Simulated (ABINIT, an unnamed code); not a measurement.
Entries from a set of simulations; values are calculated unless marked as measured.

```cif
data_tipbs3
_symmetry_space_group_name_H-M 'Pm-3m'
_symmetry_Int_Tables_number 221
_cell_length_a 4.7717
_cell_length_b 4.7717
_cell_length_c 4.7717
_cell_angle_alpha 90.000
_cell_angle_beta 90.000
_cell_angle_gamma 90.000
_cell_volume 108.65
loop_
_atom_site_label
_atom_site_type_symbol
_atom_site_symmetry_multiplicity
_atom_site_Wyckoff_symbol
_atom_site_fract_x
_atom_site_fract_y
_atom_site_fract_z
_atom_site_occupancy
Pb1 Pb 1 a 0.00000 0.00000 0.00000 1
Ti1 Ti 1 b 0.50000 0.50000 0.50000 1
S1 S 3 c 0.50000 0.50000 0.00000 1
_calc_subject 'TiPbS3 (Pm-3m): zone-centre phonons'
_calc_method 'DFT PBE, scalar-relativistic, plane waves, PseudoDojo norm-conserving pseudopotentials'
_calc_program 'ABINIT 10.8.3'
_calc_settings_of_one_run 'cutoff 38 Ha, 6×6×6 k-mesh, nonlocal form spherical harmonics, methfessel-paxton occupations, smearing width 0.01 Ha, q point (0, 0, 0), tolvrs 1.00e-10'
_calc_notes 'The structure was built from a prototype and need not be the compound’s stable phase. Spin-orbit coupling is left out, which can matter for the heavy elements here. In a metal the frequencies hang on the k mesh and the smearing, most of all near Kohn anomalies.'
_calc_space_group_after_relaxation 'Pm-3m'
_calc_volume_per_atom '21.7 Å³'
_calc_highest_optical_zone_centre_mode_no_lo_to_term '323.4 cm⁻¹'
_calc_lowest_optical_zone_centre_mode '-104.5 cm⁻¹'
_calc_imaginary_optical_modes_at_the_zone_centre_no_q_mesh_in_this_session 'yes'
```

Measured cost of this study's runs, whether or not they are used above (PBE, TiPbS3, 5 atoms), on shared hosts:

| program | run | k-mesh | cutoff | hardware | runs | wall time |
| --- | --- | --- | --- | --- | --- | --- |
| unnamed code | SCF | 4×4×4 | 1034 eV | 4 threads of Intel Xeon 6975P-C (Granite Rapids) | 1 | 1.4 s |
| unnamed code | cell relaxation | 6×6×6 | 1034 eV | 4 threads of Intel Xeon 6975P-C (Granite Rapids) | 1 | 8.9 s |

Each time is that of one step. Some steps read the files of earlier runs, which need not all be listed here.

[Host names and launcher messages were left out of these logs when they were recorded.]

[Logs are printed without paths, hosts, clocks, repeated set-up lines and the standing remarks that a program may print on its own settings, such as how far it seeks lower states.]

[Hosts, paths, dates, database ids (printed as entryN), source tags and the programs' standing remarks are cut or masked in the printed files.]
